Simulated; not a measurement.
# Co(0001) / 3 layers graphene / Co(0001): current against voltage, part 2 of 2

Aim: the current through Co(0001) / 3 layers graphene / Co(0001) against voltage, with the density solved under bias.

unnamed code; plane-wave DFT, PBE+D3(BJ), PAW files, collinear spin; relaxation of a short slab with its lowest layers held; PAW set soft_1 (the session's first sound run).

So far. Step 2 (Relaxing the junction's middle): The largest force component on a free atom ends at 0.012 eV/Å, under the tolerance of 0.03, after 7 steps. Step 3 (Under bias): The biased cycles converged, and the potential of a lead differs from one period to the next by at most 22 meV, within some hundredths of an eV as wanted.

**5. The sweep with antiparallel moments**

The upper electrode's moments are turned round and all else is kept, so that majority electrons of one side must enter minority states of the other.

This step: plane-wave DFT, PBE, PAW files, collinear spin; density and current solved under bias between two reservoirs (Landauer), middle relaxed in a short slab, bulk layers laid on; PAW set soft_1.

input.yaml

```yaml
crystal:
  lattice:
    - [2.5054, 0.0, 0.0]
    - [-1.2527, 2.1697400466, 0.0]
    - [0.0, 0.0, 71.5540704368]
  atoms:
    - { symbol: Co, position: [0.0, 0.0, 0.0978281174], spin: 2.0 }
    - { symbol: Co, position: [0.3333333333, 0.6666666667, 0.1264030117], spin: 2.0 }
    - { symbol: Co, position: [0.0, 0.0, 0.154977906], spin: 2.0 }
    - { symbol: Co, position: [0.3333333333, 0.6666666667, 0.1835528003], spin: 2.0 }
    - { symbol: Co, position: [0.0, 0.0, 0.2121276946], spin: 2.0 }
    - { symbol: Co, position: [0.3333333333, 0.6666666667, 0.2407025889], spin: 2.0 }
    - { symbol: Co, position: [0.0, 0.0, 0.2692774832], spin: 2.0 }
    - { symbol: Co, position: [0.3333333333, 0.6666666667, 0.2978523775], spin: 2.0 }
[... 19 atom lines left out ...]
    - { symbol: Co, position: [0.0, 0.0, 0.8164471997], spin: -2.0 }
    - { symbol: Co, position: [0.3333333333, 0.6666666667, 0.845022094], spin: -2.0 }
    - { symbol: Co, position: [0.0, 0.0, 0.8735969883], spin: -2.0 }
    - { symbol: Co, position: [0.3333333333, 0.6666666667, 0.9021718826], spin: -2.0 }
magnetization:
  spin_polarized: true
kpoints:
  mp_grid: { grid: [9, 9, 1] }
hamiltonian:
  xc: pbe
  pseudopotentials: { kind: paw, paw: { folder: soft_1 } }
scf:
  occupations: { method: fermi_dirac, width: 0.1 }
  max_iter: 80
output:
  current_voltage:
    leads: [[4, 6], [25, 27]]
    bias: [0.25, 0.5, 1.0]
    kmesh: [24, 24]
    de: 0.036
    electrode_ends: [12, 19]
  write_potential: true
  write_density: true
  volumetric_format: npy
```

Run with:

```bash
> dft run input.yaml --threads 4 --pin off --max-ram 15360MiB --backend cpu --events-out ev --progress --plain --runs-dir out
```

Run time: 46 min. Hardware: 4 threads of Arm Neoverse V1, shared host; peak memory 4.4 GiB.

Numbers from this step:

| Property | Result |
| --- | --- |
| free energy | -129656.8463 eV |
| energy at zero smearing | -129656.4388 eV |
| magnetization | 1.597 μB |
| absolute magnetization | 43.99 μB |
| conductance at 0 V | 2.70e11 S/m² |
| conductance at 0 V per cell | 1.90e-4 G₀ |
| current at 0.25 V | 4.02e-9 A |
| current at 0.5 V | 1.01e-8 A |
| current at 1 V | 3.16e-8 A |
| voltage drop at 1 V | 0.9978 V |
| I/V at the lowest positive bias, per cell | 2.07e-4 G₀ |

Cell area 5.436 Å². Current through one cell against bias:

| bias (V) | I (nA) | current ampere up (nA) | current_ampere down (nA) |
| --- | --- | --- | --- |
| 0.000 | 0 | 0 | 0 |
| 0.250 | 4.02 | 2.37 | 1.64 |
| 0.500 | 10.1 | 6.49 | 3.56 |
| 1.000 | 31.6 | 21.5 | 10.1 |

Curves for up to five of the biases; the window between the two Fermi levels is ±V/2. Table of transmission per spin, zone mean, spin up by energy, zero at the mean Fermi level; read off at these points:

| energy (eV) | 0 V | 0.25 V | 0.5 V | 1 V |
| --- | --- | --- | --- | --- |
| -0.792 | - | - | - | 4.3e-4 |
| -0.684 | - | - | - | 9.5e-4 |
| -0.576 | - | - | - | 5.8e-4 |
| -0.468 | - | - | 8.2e-4 | 5.2e-4 |
| -0.324 | - | 1.3e-4 | 2.4e-4 | 5.6e-4 |
| -0.252 | 2.5e-4 | 2.1e-4 | 1.6e-4 | 4.6e-4 |
| -0.216 | 1.7e-4 | 2.0e-4 | 1.7e-4 | 5.5e-4 |
| -0.180 | 2.3e-4 | 2.0e-4 | 1.9e-4 | 6.1e-4 |
| -0.108 | 1.9e-4 | 2.0e-4 | 3.3e-4 | 5.5e-4 |
| -0.072 | 2.2e-4 | 2.2e-4 | 2.9e-4 | 4.2e-4 |
| 0.000 | 1.9e-4 | 2.7e-4 | 2.6e-4 | 5.2e-4 |
| 0.108 | 2.5e-4 | 2.4e-4 | 4.2e-4 | 4.6e-4 |
| 0.144 | 3.0e-4 | 2.9e-4 | 3.3e-4 | 0.00115 |
| 0.216 | 2.3e-4 | 4.1e-4 | 6.1e-4 | 4.2e-4 |
| 0.324 | - | 5.8e-4 | 4.3e-4 | 7.0e-4 |
| 0.468 | - | - | 4.6e-4 | 7.1e-4 |
| 0.576 | - | - | - | 6.3e-4 |
| 0.684 | - | - | - | 6.4e-4 |
| 0.792 | - | - | - | 6.5e-4 |

Curves for up to five of the biases; the window between the two Fermi levels is ±V/2. The transmission per spin, zone mean, spin down by energy, zero at the mean Fermi level; read off at these points:

| energy (eV) | 0 V | 0.25 V | 0.5 V | 1 V |
| --- | --- | --- | --- | --- |
| -0.792 | - | - | - | 2.6e-4 |
| -0.684 | - | - | - | 2.2e-4 |
| -0.576 | - | - | - | 2.5e-4 |
| -0.468 | - | - | 2.6e-4 | 2.9e-4 |
| -0.324 | - | 1.0e-4 | 2.3e-4 | 3.5e-4 |
| -0.252 | 2.6e-4 | 1.4e-4 | 1.5e-4 | 3.9e-4 |
| -0.216 | 2.0e-4 | 1.1e-4 | 7.8e-5 | 3.0e-4 |
| -0.108 | 1.6e-4 | 1.6e-4 | 9.8e-5 | 2.6e-4 |
| -0.072 | 1.9e-4 | 1.7e-4 | 1.2e-4 | 3.3e-4 |
| 0.000 | 1.7e-4 | 1.5e-4 | 2.3e-4 | 2.1e-4 |
| 0.108 | 2.3e-4 | 2.0e-4 | 2.2e-4 | 1.9e-4 |
| 0.144 | 2.8e-4 | 2.4e-4 | 2.8e-4 | 1.7e-4 |
| 0.216 | 2.3e-4 | 3.1e-4 | 2.4e-4 | 1.8e-4 |
| 0.324 | - | 2.8e-4 | 2.8e-4 | 2.0e-4 |
| 0.468 | - | - | 2.8e-4 | 2.8e-4 |
| 0.576 | - | - | - | 3.6e-4 |
| 0.684 | - | - | - | 4.4e-4 |
| 0.792 | - | - | - | 6.6e-4 |

The open channels of the leads at 0 V, zone mean by energy, zero at the Fermi level:

| energy (eV) | channels left up | channels_left down | channels right up | channels_right down |
| --- | --- | --- | --- | --- |
| -0.288 | 0.533 | 1.23 | 1.23 | 0.533 |
| -0.252 | 0.531 | 1.26 | 1.26 | 0.531 |
| -0.216 | 0.531 | 1.29 | 1.27 | 0.531 |
| -0.180 | 0.594 | 1.24 | 1.27 | 0.573 |
| -0.144 | 0.562 | 1.27 | 1.29 | 0.562 |
| -0.108 | 0.583 | 1.28 | 1.28 | 0.583 |
| -0.072 | 0.583 | 1.24 | 1.24 | 0.583 |
| -0.036 | 0.583 | 1.32 | 1.30 | 0.583 |
| 0.000 | 0.583 | 1.28 | 1.28 | 0.583 |
| 0.036 | 0.583 | 1.32 | 1.32 | 0.583 |
| 0.072 | 0.573 | 1.28 | 1.28 | 0.573 |
| 0.108 | 0.573 | 1.31 | 1.31 | 0.573 |
| 0.144 | 0.562 | 1.31 | 1.31 | 0.562 |
| 0.180 | 0.542 | 1.26 | 1.26 | 0.542 |
| 0.216 | 0.562 | 1.22 | 1.22 | 0.562 |
| 0.252 | 0.604 | 1.24 | 1.24 | 0.604 |
| 0.288 | 0.604 | 1.20 | 1.20 | 0.604 |

Hartree potential energy less that at 0 V, planar mean against z:

| z (Å) | 0.25 V (eV) | 0.5 V (eV) | 1 V (eV) |
| --- | --- | --- | --- |
| 0.0 | -8.0e-4 | 5.0e-4 | -0.0038 |
| 2.5 | 0.0582 | 0.119 | 0.236 |
| 5.0 | 0.113 | 0.229 | 0.459 |
| 7.5 | 0.123 | 0.248 | 0.498 |
| 10.0 | 0.123 | 0.249 | 0.498 |
| 12.5 | 0.123 | 0.249 | 0.498 |
| 15.0 | 0.123 | 0.249 | 0.498 |
| 17.5 | 0.123 | 0.248 | 0.497 |
| 20.0 | 0.123 | 0.248 | 0.497 |
| 22.5 | 0.123 | 0.249 | 0.498 |
| 25.0 | 0.123 | 0.249 | 0.498 |
| 27.5 | 0.123 | 0.249 | 0.497 |
| 30.0 | 0.122 | 0.246 | 0.493 |
| 32.5 | 0.116 | 0.233 | 0.466 |
| 35.0 | 0.0424 | 0.0694 | 0.141 |
| 37.5 | -0.0468 | -0.129 | -0.261 |
| 40.0 | -0.117 | -0.236 | -0.464 |
| 42.5 | -0.127 | -0.251 | -0.501 |
| 45.0 | -0.126 | -0.251 | -0.500 |
| 47.5 | -0.127 | -0.251 | -0.501 |
| 50.0 | -0.126 | -0.251 | -0.501 |
| 52.5 | -0.126 | -0.250 | -0.500 |
| 55.0 | -0.126 | -0.250 | -0.500 |
| 57.5 | -0.127 | -0.252 | -0.502 |
| 60.0 | -0.127 | -0.252 | -0.502 |
| 62.5 | -0.127 | -0.252 | -0.501 |
| 65.0 | -0.127 | -0.252 | -0.504 |
| 67.5 | -0.0957 | -0.189 | -0.388 |
| 70.0 | -0.0374 | -0.0728 | -0.153 |

The conductance at 0 V is 2.7e11 S/m², 56 % under the 6.2e11 S/m² of the last finished run.

**6. Differences of the sweep**

This step: plane-wave DFT, PBE, PAW files, collinear spin; density and current solved under bias between two reservoirs (Landauer), differences of the sweep; PAW set soft_1.

dI/dV by differences against bias:

| bias (V) | dI/dV by differences (G0 a cell) |
| --- | --- |
| 0.125 | 2.1e-4 |
| 0.375 | 3.1e-4 |
| 0.750 | 5.6e-4 |

**7. Magnetoresistance at zero bias**

This step: plane-wave DFT, PBE, PAW files, collinear spin; density and current solved under bias between two reservoirs (Landauer), middle relaxed in a short slab, bulk layers laid on; (parallel - antiparallel) / antiparallel; PAW set soft_1.

This step gave:

| Item | Value |
| --- | --- |
| parallel | 6.21e11 |
| antiparallel | 2.70e11 |
| tunnel magnetoresistance | 129.8 % |

The parallel state passes 2.30 times what the antiparallel one does.

**8. Magnetoresistance at 0.5 V**

This step gave:

- parallel: 1.80e-8
- antiparallel: 1.01e-8
- tunnel magnetoresistance: 78.86 %

The parallel state passes 1.79 times what the antiparallel one does.

**9. Magnetoresistance at 1 V**

This step gave:

```
parallel                 : 4.78e-8
antiparallel             : 3.16e-8
tunnel magnetoresistance : 51.28 %
```

The parallel state passes 1.51 times what the antiparallel one does.

**10. Results**

```yaml
conductance_at_0_v_parallel_moments: 6.2e11 S/m²
current_density_at_0p25_v_parallel_moments: 1.54e11 A/m²
current_density_at_0p5_v_parallel_moments: 3.31e11 A/m²
current_density_at_1_v_parallel_moments: 8.79e11 A/m²
voltage_drop_at_1_v_parallel_moments: 0.998 V
tunnel_magnetoresistance_at_zero_bias: 130 %
tunnel_magnetoresistance_of_the_current_at_0p5_v: 78.9 %
tunnel_magnetoresistance_of_the_current_at_1_v: 51.3 %
```

In words: With parallel moments the junction passes 8.8e11 A/m² at 1 V and has a conductance of 6.2e11 S/m² at 0 V; the magnetoresistance at zero bias is 130 %. With 4.4e-4 G0 per surface cell the junction is in the tunnelling regime. 99.8 % of the bias falls between the cuts in the two leads at 1 V, the rest at the reservoirs. I/V changes by a factor of 1.4 from 0.25 to 1 V: the curve is superlinear. The program's estimate of what unresolved edges and levels may hide is 0.56 times the current at worst; it passes a fifth at 0.25 V, so those currents, and ratios taken from them, are uncertain by as much. On every other k-point the current of the parallel run differs by up to 30 % (at 1 V), so the mesh isn't converged. On every other k-point the current of the antiparallel run differs by up to 32 % (at 0.25 V), so the mesh isn't converged. The magnetoresistance goes from 130 % at zero bias to 51 % at the largest bias. Spin flips, magnons and disorder, which lower it in experiments, are absent. Near the Fermi level graphene has states only about the K points; elsewhere in the zone it is a barrier, so the current depends on which wavevectors the leads offer. One magnetic start was tried for each arrangement, and the two spins conduct in parallel without mixing. The graphene is strained by 1.8 % in plane.

[Logs are printed without paths, hosts, clocks, repeated set-up lines and the standing remarks that a program may print on its own settings, such as how far it seeks lower states.]

[Hosts, paths, dates, database ids (printed as entryN), source tags and the programs' standing remarks are cut or masked in the printed files.]
